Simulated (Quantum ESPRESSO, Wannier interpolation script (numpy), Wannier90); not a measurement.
# 2H MnSe2 monolayer: intrinsic Hall effects, part 2 of 3

How large a transverse current does the Berry curvature of 2H MnSe2 monolayer drive, and how does it follow the filling?

Quantum ESPRESSO and Wannier90; PBE, plane waves, spinors with spin–orbit coupling; Wannier interpolation.

So far. Step 3 (Relaxation): Over 10 geometries the lattice constant goes from 3.388 to 3.354 Å and the thickness between the outer atoms from 3.04 to 3.04 Å; the total force ends at 7.0e-4 eV/Å. Step 4 (SCF on spinors): The run ends ferromagnetic, in the typed pattern.

### Step 8. Wannier90

Level of this step: PBE plane-wave DFT on spinors with spin-orbit coupling, PseudoDojo norm-conserving fully relativistic potentials; Wannier functions (Wannier90).

The subspace is chosen for smoothness across the zone with the frozen states kept; with no localisation steps the functions are the projections of the trial orbitals on that subspace.

w.win reads:

```
num_wann = 28
num_bands = 94
exclude_bands = 1-28
dis_win_max = 21.81
dis_froz_max = 4.15
dis_num_iter = 100
dis_conv_tol = 1e-7
dis_mix_ratio = 0.8
num_iter = 0
conv_tol = 1e-6
conv_window = 4
num_print_cycles = 50
guiding_centres = true
spinors = true
spn_formatted = true
write_u_matrices = true
begin projections
f=-0.000000,-0.000000,0.500000:s;d
f=0.333333,0.666667,0.592978:s;p
f=0.333333,0.666667,0.407022:s;p
end projections
begin unit_cell_cart
ang
 3.35414873 0.00000000 0.00000000
 -1.67707437 2.90477801 0.00000000
 0.00000000 0.00000000 16.35000000
end unit_cell_cart
begin atoms_frac
Mn -0.00000000 -0.00000000 0.50000000
Se 0.33333333 0.66666667 0.59297782
Se 0.33333333 0.66666667 0.40702218
end atoms_frac
mp_grid = 5 5 1
begin kpoints
 0.0000000000 0.0000000000 0.0000000000
 0.0000000000 0.2000000000 0.0000000000
 0.0000000000 0.4000000000 0.0000000000
 ... (the rest of the uniform mesh)
end kpoints
```

Launch:

```
> OMP_NUM_THREADS=1 mpirun -n 4 wannier90.x w > wannier90.out
```

The log of the run:

```text
[excerpt: banners, tables of k-points and intermediate centres left out]
                                    SYSTEM
                                    ------
                              Lattice Vectors (Ang)
                    a_1     3.354149   0.000000   0.000000
                    a_2    -1.677074   2.904778   0.000000
                    a_3     0.000000   0.000000  16.350000
                   Unit Cell Volume:     159.29899  (Ang^3)
                        Reciprocal-Space Vectors (Ang^-1)
                    b_1     1.873258   1.081526  -0.000000
                    b_2     0.000000   2.163052   0.000000
                    b_3     0.000000  -0.000000   0.384293
 *----------------------------------------------------------------------------*
 |   Site       Fractional Coordinate          Cartesian Coordinate (Ang)     |
 +----------------------------------------------------------------------------+
 | mn   1   0.00000   0.00000   0.50000   |    0.00000   0.00000   8.17500    |
 | se   1   0.33333   0.66667   0.59298   |   -0.00000   1.93652   9.69519    |
 | se   2   0.33333   0.66667   0.40702   |   -0.00000   1.93652   6.65481    |
 *----------------------------------------------------------------------------*
                                ------------
                                K-POINT GRID
                                ------------
             Grid size =  5 x  5 x  1      Total points =   25
 *---------------------------------- MAIN ------------------------------------*
 |  Number of Wannier Functions               :                28             |
 |  Number of Objective Wannier Functions     :                28             |
[... cut ...]
 | Iter  Delta Spread     RMS Gradient      Spread (Ang^2)            |<-- CONV
 +--------------------------------------------------------------------+<-- CONV
 Initial State
      0     0.390E+02     0.0000000000       39.0384816026             <-- CONV
 Final State
  WF centre and spread    1  ( -0.000196,  0.000113,  8.175000 )     2.13316558
  WF centre and spread    2  ( -0.000229,  0.000132,  8.175000 )     2.27183263
  WF centre and spread    3  (  0.000001, -0.000001,  8.175000 )     0.66265352
  WF centre and spread    4  (  0.000003, -0.000002,  8.175000 )     0.93705986
  WF centre and spread    5  ( -0.000000, -0.004516,  8.175000 )     0.63889228
  WF centre and spread    6  ( -0.000000, -0.007923,  8.175000 )     0.77182359
  WF centre and spread    7  ( -0.000000,  0.004554,  8.175000 )     0.63889244
  WF centre and spread    8  ( -0.000000,  0.008007,  8.175000 )     0.77182366
  WF centre and spread    9  (  0.000000, -0.027903,  8.175000 )     0.67715645
  WF centre and spread   10  ( -0.000000, -0.051084,  8.175000 )     0.92670699
  WF centre and spread   11  ( -0.000001,  0.027926,  8.175000 )     0.67715670
  WF centre and spread   12  ( -0.000002,  0.051156,  8.175000 )     0.92671653
  WF centre and spread   13  ( -0.000017,  1.936529,  9.674069 )     1.14439025
  WF centre and spread   14  ( -0.000017,  1.936529,  9.673995 )     1.14766938
  WF centre and spread   15  ( -0.000012,  1.936526,  9.710089 )     1.93673106
  WF centre and spread   16  ( -0.000013,  1.936526,  9.728178 )     1.92969921
  WF centre and spread   17  (  0.000005,  1.944817,  9.639492 )     1.85360428
  WF centre and spread   18  (  0.000005,  1.941221,  9.662695 )     1.81833503
  WF centre and spread   19  ( -0.000004,  1.927963,  9.639511 )     1.85357123
  WF centre and spread   20  ( -0.000004,  1.931658,  9.662713 )     1.81830039
  WF centre and spread   21  ( -0.000017,  1.936529,  6.675931 )     1.14439026
  WF centre and spread   22  ( -0.000017,  1.936529,  6.676005 )     1.14766935
  WF centre and spread   23  ( -0.000012,  1.936526,  6.639911 )     1.93673106
  WF centre and spread   24  ( -0.000013,  1.936526,  6.621822 )     1.92969914
  WF centre and spread   25  (  0.000005,  1.944817,  6.710508 )     1.85360430
  WF centre and spread   26  (  0.000005,  1.941221,  6.687305 )     1.81833493
  WF centre and spread   27  ( -0.000004,  1.927963,  6.710489 )     1.85357124
  WF centre and spread   28  ( -0.000004,  1.931658,  6.687287 )     1.81830029
  Sum of centres and spreads ( -0.000541, 30.983997,228.900000 )    39.03848164
         Spreads (Ang^2)       Omega I      =    28.658416767
        ================       Omega D      =     0.036857590
                               Omega OD     =    10.343207245
    Final Spread (Ang^2)       Omega Total  =    39.038481603
 Writing checkpoint file w.chk... done
 *---------------------------------------------------------------------------*
 |                               PLOTTING                                    |
 *---------------------------------------------------------------------------*
 All done: wannier90 exiting
```

This step gave:

| Quantity | Value |
| --- | --- |
| gauge-invariant spread | 28.66 Å² |
| diagonal spread | 0.03686 Å² |
| off-diagonal spread | 10.34 Å² |
| total spread | 39.04 Å² |

### Step 9. Check of the interpolation

Before any sum the model is held against the path.

w.win reads:

```
(the same file with)
geninterp = true
```

Launch:

```
> OMP_NUM_THREADS=1 postw90.x w > geninterp.out
```

The log of the run:

```text
[excerpt: banners, tables of k-points and intermediate centres left out]
                                    SYSTEM
                                    ------
                              Lattice Vectors (Ang)
                    a_1     3.354149   0.000000   0.000000
                    a_2    -1.677074   2.904778   0.000000
                    a_3     0.000000   0.000000  16.350000
                   Unit Cell Volume:     159.29899  (Ang^3)
                        Reciprocal-Space Vectors (Ang^-1)
                    b_1     1.873258   1.081526  -0.000000
                    b_2     0.000000   2.163052   0.000000
                    b_3     0.000000  -0.000000   0.384293
 *----------------------------------------------------------------------------*
 |   Site       Fractional Coordinate          Cartesian Coordinate (Ang)     |
 +----------------------------------------------------------------------------+
 | mn   1   0.00000   0.00000   0.50000   |    0.00000   0.00000   8.17500    |
 | se   1   0.33333   0.66667   0.59298   |   -0.00000   1.93652   9.69519    |
 | se   2   0.33333   0.66667   0.40702   |   -0.00000   1.93652   6.65481    |
 *----------------------------------------------------------------------------*
 *-------------------------------- POSTW90 -----------------------------------*
 |  Number of Wannier Functions               :                28             |
 |  Number of electrons per state             :                 1             |
 |  Scissor shift applied to conduction bands :             0.000             |
 |  Number of valence bands                   :       not defined             |
 |  Fermi energy (eV)                         :             0.000             |
 |  Output verbosity (1=low, 5=high)          :                 1             |
[... cut ...]
 *----------------------------------------------------------------------------*
 *----------------------------------------------------------------------------*
 *------------------------Generic Band Interpolation--------------------------*
 |  Compute Properties at given k-points      :                 T             |
 |  Calculate band gradients                  :                 F             |
 |  Write data into a single file             :                 T             |
 *----------------------------------------------------------------------------*
 *---------------------------------- K-MESH ----------------------------------*
 +----------------------------------------------------------------------------+
 |                    Distance to Nearest-Neighbour Shells                    |
 |                    ------------------------------------                    |
 |          Shell             Distance (Ang^-1)          Multiplicity         |
 |          -----             -----------------          ------------         |
 +----------------------------------------------------------------------------+
 | The b-vectors are chosen automatically                                     |
 | The following shells are used:                       1,  2                 |
 +----------------------------------------------------------------------------+
 |                        Shell   # Nearest-Neighbours                        |
 |                        -----   --------------------                        |
 |                          1               2                                 |
 |                          2               6                                 |
 +----------------------------------------------------------------------------+
 | Completeness relation is fully satisfied [Eq. (B1), PRB 56, 12847 (1997)]  |
 +----------------------------------------------------------------------------+
 |                  b_k Vectors (Ang^-1) and Weights (Ang^2)                  |
 |                  ----------------------------------------                  |
 |            No.         b_k(x)      b_k(y)      b_k(z)        w_b           |
 |            ---        --------------------------------     --------        |
 +----------------------------------------------------------------------------+
 |                           b_k Directions (Ang^-1)                          |
 |                           -----------------------                          |
 |            No.           x           y           z                         |
 |            ---        --------------------------------                     |
 +----------------------------------------------------------------------------+
 Reading restart information from file w.chk :
 written on   at 02:52:29 ... done
 *---------------------------------------------------------------------------*
 |                      Generic Band Interpolation routines                  |
 *---------------------------------------------------------------------------*
 |                                All done.                                  |
 *---------------------------------------------------------------------------*
 *===========================================================================*
 *===========================================================================*
 All done: postw90 exiting
```

Wannier model against the run's bands. Electronic bands along the path, in eV, zero at the Fermi level; # counts the bands kept:

```tsv
point	#12	#13	#14	#15	#16	#17	#18	#19
Γ	-1.28	-1.14	0.49	1.32	1.45	1.58	1.77	1.85
halfway	-1.55	-1.52	-0.63	0.04	0.24	0.30	1.41	1.57
M	-1.58	-1.57	-1.31	-0.92	-0.23	1.26	1.36	1.48
halfway	-2.18	-1.71	-1.55	-0.78	0.12	0.74	1.21	1.46
K	-2.05	-1.94	-1.62	-0.62	0.18	0.38	1.01	1.52
halfway	-1.52	-1.31	-0.70	-0.40	0.02	0.21	1.24	1.40
Γ	-1.28	-1.14	0.49	1.32	1.45	1.58	1.77	1.85
```

The same for DFT:

```tsv
point	#12	#13	#14	#15	#16	#17	#18	#19
Γ	-1.28	-1.14	0.49	1.32	1.45	1.58	1.77	1.85
M	-1.59	-1.58	-1.32	-0.95	-0.26	1.25	1.37	1.48
K	-2.04	-1.94	-1.62	-0.58	0.24	0.38	1.02	1.57
Γ	-1.28	-1.14	0.49	1.32	1.45	1.58	1.77	1.85
```

This step gave:

- miss along the path near the Fermi energy, r.m.s.: 0.0178 eV
- miss along the path near the Fermi energy, largest: 0.0615 eV

(Continued in part 3 of 3.)

[Logs and program files are shortened in this print: banners, set-up blocks, solver, clock and traceback lines can be left out without a mark of their own.]

[Logs are printed without paths, hosts, clocks, repeated set-up lines and the standing remarks that a program may print on its own settings, such as how far it seeks lower states.]

[Hosts, paths, dates, database ids (printed as entryN), source tags and the programs' standing remarks are cut or masked in the printed files.]

[Where a cell is said to come from a database of computed structures, the database is the Materials Project.]

[Lattice constants of own cells that a recipe calls measured were typed without a cited source.]

[This study's Quantum ESPRESSO runs used version 7.5.]
